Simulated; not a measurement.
# Diamond-structure Si, size series (64 atoms) in motion

Aim: follow diamond-structure Si, size series (64 atoms) for a short time with forces from DFT, then look at structure and electrons in the last frame.

Program: an electronic-structure code. Level of theory: Kohn-Sham DFT, LDA, PAW (set soft_2), plane waves. Results are calculated unless marked as measured.

## 1. Starting point

The cell holds 64 atoms: 64 Si. Its edges and angles: a = 10.862 Å, b = 10.862 Å, c = 10.862 Å, α = 90.0°, β = 90.0°, γ = 90.0°. It derives from Si (diamond-structure), repeated 2×2×2. Diamond-structure Si (a = 5.431 Å), 2 x 2 x 2 conventional cells; every coordinate displaced by a Gaussian of 0.05 Å.

Before any run, some limits are plain. The Brillouin zone is sampled at Γ only, in a cell whose shortest periodic width is 11 Å.

## 2. Dynamics at 300 K

A Nosé–Hoover thermostat steers the temperature while disturbing the dynamics little. The time step is 2.0 fs.

Input file input.yaml:

```yaml
crystal:
  lattice:
    - [10.862, 0.0, 0.0]
    - [0.0, 10.862, 0.0]
    - [0.0, 0.0, 10.862]
  atoms:
    - { symbol: Si, position: [0.99533, 0.99994, 0.99277] }
    - { symbol: Si, position: [0.12696, 0.12429, 0.1264] }
    - { symbol: Si, position: [0.99322, 0.24961, 0.25257] }
    - { symbol: Si, position: [0.1252, 0.36758, 0.38281] }
    [... 54 atom lines left out ...]
    - { symbol: Si, position: [0.50115, 0.75789, 0.7519] }
    - { symbol: Si, position: [0.6183, 0.8691, 0.87591] }
    - { symbol: Si, position: [0.74857, 0.49777, 0.76058] }
    - { symbol: Si, position: [0.87151, 0.62143, 0.87622] }
    - { symbol: Si, position: [0.74355, 0.75373, 0.50401] }
    - { symbol: Si, position: [0.87111, 0.87543, 0.61925] }
kpoints:
  mp_grid: { grid: [1, 1, 1] }
hamiltonian:
  xc: lda
scf:
  occupations: { method: fermi_dirac, width: 0.05 }
output:
  forces: true
md:
  timestep: 2.0
  n_steps: 484
  ensemble: nvt_nose_hoover
  temperature: 300
  initial_velocities: maxwell_boltzmann
  seed: 4382
```

The run is started by

```
> dft run input.yaml --threads 4 --pin off --max-ram 8192MiB --backend cpu --events-out ev --progress --plain --runs-dir out
```

Elapsed: 27 min, on 4 threads of Intel Xeon Platinum 8488C (Sapphire Rapids), shared host; peak memory 1 GiB; 82 min of CPU time.

The program notes that it switched symmetry off.

Rows from the run:

| time (fs) | T (K) | potential (meV/atom) | conserved (meV/atom) |
| --- | --- | --- | --- |
| 0.0 | 300 | 0.0 | 0.00 |
| 64.0 | 312 | -3.7 | -0.07 |
| 130.0 | 312 | -8.0 | -0.08 |
| 194.0 | 304 | -12.9 | -0.12 |
| 258.0 | 275 | -11.6 | -0.11 |
| 322.0 | 288 | -12.6 | -0.11 |
| 388.0 | 283 | -10.0 | -0.09 |
| 452.0 | 256 | -4.3 | -0.07 |
| 516.0 | 299 | -6.5 | -0.06 |
| 580.0 | 312 | -6.0 | -0.08 |
| 646.0 | 329 | -6.6 | -0.08 |
| 710.0 | 339 | -7.6 | -0.08 |
| 774.0 | 273 | -2.3 | -0.04 |
| 838.0 | 280 | -8.7 | -0.09 |
| 904.0 | 293 | -13.6 | -0.12 |
| 968.0 | 269 | -11.0 | -0.09 |

Mean square displacement from the first frame to the last: Si 0.012 Å².

The mean square displacement, Si by time lag:

time lag (fs), mean square displacement, Si (Å²) and a bar:
```
        2     0.0001 
       22     0.0101 ##########
       42     0.0208 #####################
       62     0.0213 ######################
      102     0.0293 ##############################
      122     0.0278 ############################
      142     0.0222 #######################
      162     0.0235 ########################
      182     0.0260 ###########################
      202     0.0230 ########################
      222     0.0217 ######################
      262     0.0198 ####################
      282     0.0135 ##############
      302     0.0133 ##############
      322     0.0150 ###############
      342     0.0133 ##############
      362     0.0149 ###############
      382     0.0224 #######################
      422     0.0262 ###########################
      442     0.0247 #########################
      462     0.0227 #######################
      484     0.0182 ###################
```

Over the second half of 968 fs the temperature averages 299 K with swings of 25 K r.m.s. The conserved energy stays within 0.14 meV/atom. The atoms reach a mean square displacement of 0.012 Å² at the end; the farthest move is 0.20 Å. Over this window the atoms only vibrate about their places. The run spans 0.97 ps, too short for its means to be equilibrium values.

## 3. Local order late in the run

The g(r) is a mean over the second half; what follows it is taken at the last frame.

Density 2.33 g/cm³, 20.02 Å³ an atom.

Mean of 14 frames. Pair distribution function in bins of 0.2 Å:

| r (Å) | total |
| --- | --- |
| 2.20 | 1.12 |
| 2.40 | 4.61 |
| 2.60 | 0.03 |
| 2.80 | 0.00 |
| 3.00 | 0.00 |
| 3.20 | 0.00 |
| 3.40 | 0.00 |
| 3.60 | 0.27 |
| 3.80 | 4.75 |
| 4.00 | 1.47 |
| 4.20 | 0.05 |
| 4.40 | 2.25 |
| 4.60 | 2.37 |
| 4.80 | 0.05 |
| 5.00 | 0.00 |
| 5.20 | 0.11 |
| 5.40 | 1.19 |
| 5.60 | 0.33 |
| 5.80 | 1.14 |
| 6.00 | 1.56 |
| 6.20 | 0.03 |
| 6.40 | 0.16 |
| 6.60 | 2.96 |
| 6.80 | 1.29 |
| 7.00 | 1.72 |
| 7.20 | 0.76 |
| 7.40 | 0.03 |
| 7.60 | 0.95 |

Bonds by pair of elements; cutoffs follow the first minimum of g(r), held within bounds set by covalent radii, and pairs that aren't listed don't count as bonded:

| pair A-B | cutoff (Å) | bonds | mean length (Å) | spread (Å) | shortest (Å) | B about A | A about B |
| --- | --- | --- | --- | --- | --- | --- | --- |
| Si-Si | 2.83 | 128 | 2.35 | 0.055 | 2.21 | 4 | 4 |

How many atoms have how many bonded neighbours:

| element | mean | 4 |
| --- | --- | --- |
| Si | 4 | 64 |

Bond angles, per cent of each kind in bins of 5°:

| angle (°) | Si-Si-Si |
| --- | --- |
| 100–105 | 7.0 |
| 105–110 | 49.7 |
| 110–115 | 40.9 |
| 115–120 | 2.3 |

Bond angles (no mean is given where the spread exceeds 20°):

| angle | count | mean (°) | spread (°) |
| --- | --- | --- | --- |
| Si-Si-Si | 384 | 109 | 2.9 |

Rings of the network by King's shortest-path rule, up to 12 atoms, one path for each pair of neighbours; H, halogens, alkali and alkaline-earth atoms are left out, and the last column divides by all other atoms, bonded or not:

| ring size (atoms) | rings | per network atom |
| --- | --- | --- |
| 6 | 127 | 1.98 |

By these cutoffs all Si atoms have 4 bonded neighbours. The Si-Si-Si angle averages 109° with a spread of 3°. All rings counted have 6 atoms.

## 4. Single point at the last frame

The last frame is solved again with fuller output, to read the electronic structure of a thermally displaced geometry.

Input file input.yaml:

```yaml
crystal:
  lattice:
    - [10.862, 0.0, 0.0]
    - [0.0, 10.862, 0.0]
    - [0.0, 0.0, 10.862]
  atoms:
    - { symbol: Si, position: [0.00459, 0.00299, 0.99592] }
    - { symbol: Si, position: [0.11933, 0.12619, 0.13047] }
    - { symbol: Si, position: [0.98962, 0.24962, 0.2501] }
    - { symbol: Si, position: [0.11605, 0.37088, 0.37565] }
    [... 54 atom lines left out ...]
    - { symbol: Si, position: [0.50292, 0.76495, 0.74569] }
    - { symbol: Si, position: [0.62405, 0.87582, 0.88656] }
    - { symbol: Si, position: [0.74293, 0.49654, 0.76262] }
    - { symbol: Si, position: [0.8683, 0.61681, 0.87172] }
    - { symbol: Si, position: [0.7535, 0.74879, 0.50311] }
    - { symbol: Si, position: [0.88416, 0.8735, 0.62758] }
kpoints:
  mp_grid: { grid: [1, 1, 1] }
hamiltonian:
  xc: lda
scf:
  occupations: { method: fermi_dirac, width: 0.05 }
output:
  forces: true
  stress: true
  populations: true
  dos:
    method: { smearing: { sigma: 0.15 } }
    de: 0.1
    projected: { site_lists: { Si: [Si] } }
  eigenvalues: true
  write_density: true
  write_potential: true
  volumetric_format: npy
```

It took 12 s on 4 threads; peak memory 0.99 GiB; 30 s of CPU time.

Numbers from this run:

| Quantity | Value |
| --- | --- |
| free energy | -38943.9774 eV |
| free energy per atom | -608.4996 eV/atom |
| SCF cycles | 7 |
| pressure | -0.4817 GPa |
| r.m.s. force component | 0.608 eV/Å |
| longest force | 2.284 eV/Å |
| Fermi energy | 6.373 eV |
| spacing of highest filled and lowest empty level | 0.415 eV |
| levels partly filled by over 2 per cent | 1 |
| spilling of the projection | 0.008982 |

Length of the force by element:

| element | coordination | atoms | mean length of the force (eV/Å) | spread | least | most |
| --- | --- | --- | --- | --- | --- | --- |
| Si | all | 64 | 0.959 | 0.435 | 0.114 | 2.28 |

The mean of these charges, 0.036 e, is only the charge that the projection spills.

Löwdin charges by element (they lack the spilled electrons, 0.036 e an atom on average):

| element | coordination | atoms | mean charge (e) | spread | least | most |
| --- | --- | --- | --- | --- | --- | --- |
| Si | all | 64 | 0.0359 | 0.0058 | 0.0251 | 0.0501 |

States in the cell by windows of 1 eV, zero at the Fermi level; the larger projections on atomic orbitals stand beside the total:

| from (eV) | to (eV) | total | Si p | Si s |
| --- | --- | --- | --- | --- |
| -14 | -13 | 0.0 | 0.0 | 0.0 |
| -13 | -12 | 2.0 | 0.0 | 2.0 |
| -12 | -11 | 11.5 | 3.1 | 8.3 |
| -11 | -10 | 25.1 | 7.6 | 17.5 |
| -10 | -9 | 7.4 | 1.7 | 5.6 |
| -9 | -8 | 19.0 | 7.6 | 11.3 |
| -8 | -7 | 24.9 | 12.4 | 12.4 |
| -7 | -6 | 1.7 | 1.0 | 0.7 |
| -6 | -5 | 22.3 | 12.5 | 9.6 |
| -5 | -4 | 40.7 | 38.3 | 2.2 |
| -4 | -3 | 30.3 | 25.0 | 5.0 |
| -3 | -2 | 23.8 | 23.5 | 0.1 |
| -2 | -1 | 41.2 | 40.5 | 0.1 |
| -1 | 0 | 6.1 | 5.7 | 0.1 |
| 0 | 1 | 25.6 | 14.6 | 8.1 |
| 1 | 2 | 18.6 | 9.8 | 6.5 |
| 2 | 3 | 40.4 | 23.6 | 7.0 |
| 3 | 4 | 29.3 | 16.3 | 0.5 |

The levels nearest the highest filled one (over half full), pooled over k-points and spins:

| level less the highest filled one (eV) | occupation |
| --- | --- |
| -1.17 | 2 |
| -1.16 | 2 |
| -1.07 | 2 |
| -0.134 | 2.00 |
| -0.0535 | 1.98 |
| 0 | 1.95 |
| 0.415 | 0.021 |
| 0.430 | 0.016 |
| 0.441 | 0.012 |
| 0.456 | 0.009 |
| 0.490 | 0.005 |
| 0.512 | 0.003 |

Löwdin charges run from +0.03 to +0.05 e, about a mean that is the spilled charge alone. The largest share in the top eV of filled states is Si p (99 % of the projected weight), and in the lowest eV of empty states Si p (58 % of the projected weight).

## 5. Results

* mean temperature, second half: 299.3 K
* temperature swing, second half: 25.06 K
* slope of the conserved energy against time, by least squares: -0.004 meV/atom/ps
* free energy per atom: -608.4996 eV/atom
* density: 2.329 g/cm³
* pressure: -0.4817 GPa
* r.m.s. force component: 0.608 eV/Å
* spacing of highest filled and lowest empty level: 0.415 eV
* wall time of the 2 DFT runs: 27 min

In words: Over the second half of 968 fs the temperature averages 299 K with swings of 25 K r.m.s. The conserved energy stays within 0.14 meV/atom. The run spans 0.97 ps, too short for its means to be equilibrium values. Counting bonds as in the table, all Si atoms have 4 bonded neighbours. Filled and empty levels are parted by 0.415 eV at Γ alone; the mesh holds the band edges only if they fold onto it, so the gap at this level can be narrower or closed, while local or semilocal functionals tend to narrow gaps against experiment. 1 level is partly filled, by over 2 %, under the smearing.

**Limits.** The pressure of a single frame lacks the kinetic term, about 0.21 GPa here.

[Logs are printed without paths, hosts, clocks, repeated set-up lines and the standing remarks that a program may print on its own settings, such as how far it seeks lower states.]

[Hosts, paths, dates, database ids (printed as entryN), source tags and the programs' standing remarks are cut or masked in the printed files.]
